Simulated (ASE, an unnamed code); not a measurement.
# Convergence of a linear-scaling basis for CaS/ZrS superlattice along [001] (32 atoms), part 2 of 2

Aim: test how closely localised support functions follow the reference on CaS/ZrS superlattice along [001] (32 atoms), and at what cost. A setting counts as converged where the r.m.s. difference of forces stays under 1 % of the r.m.s. force.

unnamed code; Kohn-Sham DFT, PBE, PAW (set soft_2), plane waves.

The cell: 8 Ca, 16 S and 8 Zr. The cell is under 6 Å thick along two periodic directions. The host structure and its lattice constant were typed by rule, without a check against the phase diagram.

So far. Step 8 (Support functions medium, radius 4.43 Å): Forces differ from the reference by 0.46 meV/Å r.m.s., 0.18 % of their size, well within a tolerance of 1 %; the energy by -0.24 meV/atom. It took 9 min and 55 cycles; the reference's time can't be set against it, since the two runs asked for unlike analyses. Step 9 (A run with a doubtful setting): The fault in the input: a value that the key doesn't take (magnetization.spin_polarized = [1, 2]). The fix is to take out magnetization.spin_polarized.

### Step 11. What the reference run shows (continued)

Valence density in the ca plane at fractional y = 0.001, with atoms of Ca and S and Zr within 0.2 Å of it. It is the smooth field of the valence electrons, not physical close to the nuclei.

Ten even steps from '0' (0.1 e/Å³) to '9' (5.8 e/Å³), each cell a mean:
```
66620011111002566300111110014664100111110038
34210001110000243100011110002431000111100013
00000000000000000000000000000000000000000000
00000000000000000000000000000000000000000000
00000000000000000000000000000000000000000000
00000000000000000000000000000000000000000000
00000000000000000000000000000000000000000000
12100001110000121000001100001220000011000001
56510011111001465200011110013663000111100025
65630011011002656400110010015665101100110049
```
Columns run along c (16.0 Å, from fractional 0.65 to 1.00 of the cell), rows up along a (3.7 Å). Atoms in or near the plane, at fractional coordinates: Ca at (0.00, 0.00), Zr at (0.65, 0.00), S at (0.71, 0.00), Zr at (0.77, 0.00), S at (0.83, 0.99), Zr at (0.88, 0.00), S at (0.94, 0.00).

Mean intrinsic-atomic-orbital charges: Ca +1.58, S -0.86, Zr +0.15 e. The charge on S changes by +0.234 e for each Zr neighbour that takes the place of another kind, on average. By these charges the region 'CaS' has given 0.57 e to 'ZrS'; where the regions aren't neutral units, this includes their ionic charge. Within 0.4 eV of the Fermi level the largest share is Zr d (89 % of the projected weight).

### Step 12. Structure statistics

Bonds and neighbours are counted at the geometry of the runs.

Density 4.18 g/cm³, 19.42 Å³ an atom.

g(r), total and by pair (bins of 0.2 Å):

```
r (Å)  total   S-S  S-Ca   S-Zr  Ca-Ca  Ca-Zr  Zr-Zr
 2.50   0.80  0.00  1.46   1.75   0.00   0.00   0.00
 2.70   4.80  0.00  7.80  11.40   0.00   0.00   0.00
 2.90   0.27  0.00  0.88   0.22   0.00   0.00   0.00
 3.10   0.57  0.00  2.31   0.00   0.00   0.00   0.00
 3.30   0.00  0.00  0.00   0.00   0.00   0.00   0.00
 3.50   0.00  0.00  0.00   0.00   0.00   0.00   0.00
 3.70   4.46  8.92  0.00   0.00   8.90   1.15  24.55
 3.90   1.04  2.21  0.00   0.00   7.35   0.24   0.00
 4.10   0.89  1.67  0.00   0.00   6.20   0.71   0.00
 4.30   0.00  0.00  0.00   0.00   0.00   0.00   0.00
 4.50   1.45  0.00  0.37   5.44   0.00   0.00   0.00
 4.70   1.11  0.00  3.90   0.52   0.00   0.00   0.00
 4.90   0.29  0.00  1.16   0.00   0.00   0.00   0.00
 5.10   0.00  0.00  0.00   0.00   0.00   0.00   0.00
 5.30   1.38  2.75  0.00   0.00   4.53   0.14   6.20
 5.50   0.00  0.00  0.00   0.00   0.00   0.00   0.00
 5.70   0.09  0.12  0.06   0.06   0.00   0.24   0.00
 5.90   3.52  0.16  4.04   9.81   0.22   0.00   0.00
 6.10   0.99  0.21  3.11   0.31   1.06   0.11   0.00
 6.30   0.57  0.95  0.40   0.30   0.00   0.38   1.71
 6.50   3.08  4.92  2.07   0.09   5.55   1.11  13.23
 6.70   0.87  1.53  0.26   0.09   4.40   1.03   0.00
 6.90   0.02  0.08  0.00   0.00   0.00   0.00   0.00
 7.10   0.54  1.08  0.00   0.00   3.71   0.31   0.00
 7.30   0.12  0.25  0.00   0.00   0.00   0.14   0.57
 7.50   0.94  1.85  0.00   0.00   2.25   0.14   5.05
 7.70   0.13  0.26  0.00   0.00   0.00   0.52   0.00
 7.90   2.44  0.61  2.07   6.50   1.71   0.24   0.00
```

Bonds by pair of elements; cutoffs follow the first minimum of g(r), held within bounds set by covalent radii, and pairs that aren't listed don't count as bonded (cutoffs were set anew for this text, so counts can differ from the run's own analysis):

```
pair A-B  cutoff (Å)  bonds  mean length (Å)  spread (Å)  shortest (Å)  B about A  A about B
    S-Ca        3.29     48             2.75       0.183          2.56          3          6
    S-Zr        3.28     48             2.63       0.058          2.56          3          6
```

How many atoms have how many bonded neighbours:

```
element  mean   6
     Ca     6   8
      S     6  16
     Zr     6   8
```

By these cutoffs all Ca atoms have 6, all S atoms have 6 and all Zr atoms have 6 bonded neighbours.

A closer look about S18, which bears the longest force: 15 atoms, nearest first, numbered in the order of the input, with positions taken from that point.

```
atom      x      y      z  distance (Å)  bonds  intrinsic-atomic-orbital charge (e)     Fx     Fy  Fz (eV/Å)
 S18   0.00   0.00   0.00          0.00      6                                -0.31  -0.01  -0.06      -0.88
Zr19  -0.01  -0.02   2.60          2.60      6                                 0.18   0.13   0.00      -0.40
Zr17   1.85   1.85  -0.02          2.62      6                                 0.14   0.01   0.04       0.21
Zr17  -1.86   1.85  -0.02          2.62      6                                 0.14   0.01   0.04       0.21
Zr17   1.85  -1.86  -0.02          2.63      6                                 0.14   0.01   0.04       0.21
Zr17  -1.86  -1.86  -0.02          2.63      6                                 0.14   0.01   0.04       0.21
Ca15   0.04  -0.04  -3.05          3.05      6                                 1.59  -0.61   0.21       0.24
 S20  -1.85   1.84   2.60          3.68      6                                -0.18  -0.13  -0.01       0.06
 S20   1.87   1.84   2.60          3.69      6                                -0.18  -0.13  -0.01       0.06
 S20  -1.85  -1.87   2.60          3.70      6                                -0.18  -0.13  -0.01       0.06
 S20   1.87  -1.87   2.60          3.71      6                                -0.18  -0.13  -0.01       0.06
 S18  -3.71   0.00   0.00          3.71      6                                -0.31  -0.01  -0.06      -0.88
 S18   0.00  -3.71   0.00          3.71      6                                -0.31  -0.01  -0.06      -0.88
 S18   0.00   3.71   0.00          3.71      6                                -0.31  -0.01  -0.06      -0.88
 S18   3.71   0.00   0.00          3.71      6                                -0.31  -0.01  -0.06      -0.88
```

The column of bonds counts only the pairs S-Ca within 3.29 Å, S-Zr within 3.28 Å; other neighbours, such as metal atoms beside each other in a compound, aren't counted, and periodic images can show an atom twice.

### Step 13. Summary of results

```
free energy per atom        : -1952.8859 eV/atom
density                     : 4.177 g/cm³
pressure                    : 5.396 GPa
r.m.s. force component      : 0.2561 eV/Å
wall time of the 4 DFT runs : 26 min
```

In words: Against plane waves at 420 eV, the forces differ by 0.54 meV/Å (0.21 %) with support functions medium, and by 0.46 meV/Å in the closest run (support functions medium, radius 4.43 Å). At 32 atoms the fastest of the runs at a preset level, support functions low, takes roughly 4.5 times the time of plane waves (whose run also made extra analyses, so the like-for-like ratio is larger), in 40 SCF cycles against 22. Differences between support functions and plane waves include what basis error the plane-wave run still has.

24 levels are partly filled, by over 2 % (on the run's k-points): no clear gap opens at this level. Levels of broken or missing bonds inside a gap of the host would look the same. With the cutoffs above, all Ca atoms have 6, all S atoms have 6 and all Zr atoms have 6 bonded neighbours.

What to keep in mind: The geometry was built by rule, was displaced at random and isn't relaxed at this level: its force components are 0.26 eV/Å r.m.s. The stress is far from hydrostatic: its diagonal is 8.4, 8.4, -0.7 GPa, compression counted positive. The pressure of 5.4 GPa means that a free cell would grow at this level.

Wall times in the study that this comes from, which may hold more runs than are used here (CaZrS2, 32 atoms), on shared hosts:

| program | run | level | k-mesh | cutoff | hardware | runs | wall time |
| --- | --- | --- | --- | --- | --- | --- | --- |
| ASE | building the cell | – | – | – | 1 thread of Intel Xeon at 2.80GHz (Skylake/Cascade Lake) | 1 | 0.62 s |
| unnamed code | SCF and DOS | PBE | 4×4×1 | 420 eV | 4 threads of AMD EPYC 7R43 (Zen 3) | 1 | 90 s |
| unnamed code | SCF | PBE, low-accuracy support functions | 4×4×1 | 420 eV | 4 threads of AMD EPYC 7R43 (Zen 3) | 1 | 6.7 min |
| unnamed code | SCF | PBE, medium-accuracy support functions | 4×4×1 | 420 eV | 4 threads of AMD EPYC 7R43 (Zen 3) | 2 | 8.4 to 9 min each |

[Logs are printed without paths, hosts, clocks, repeated set-up lines and the standing remarks that a program may print on its own settings, such as how far it seeks lower states.]

[Hosts, paths, dates, database ids (printed as entryN), source tags and the programs' standing remarks are cut or masked in the printed files.]
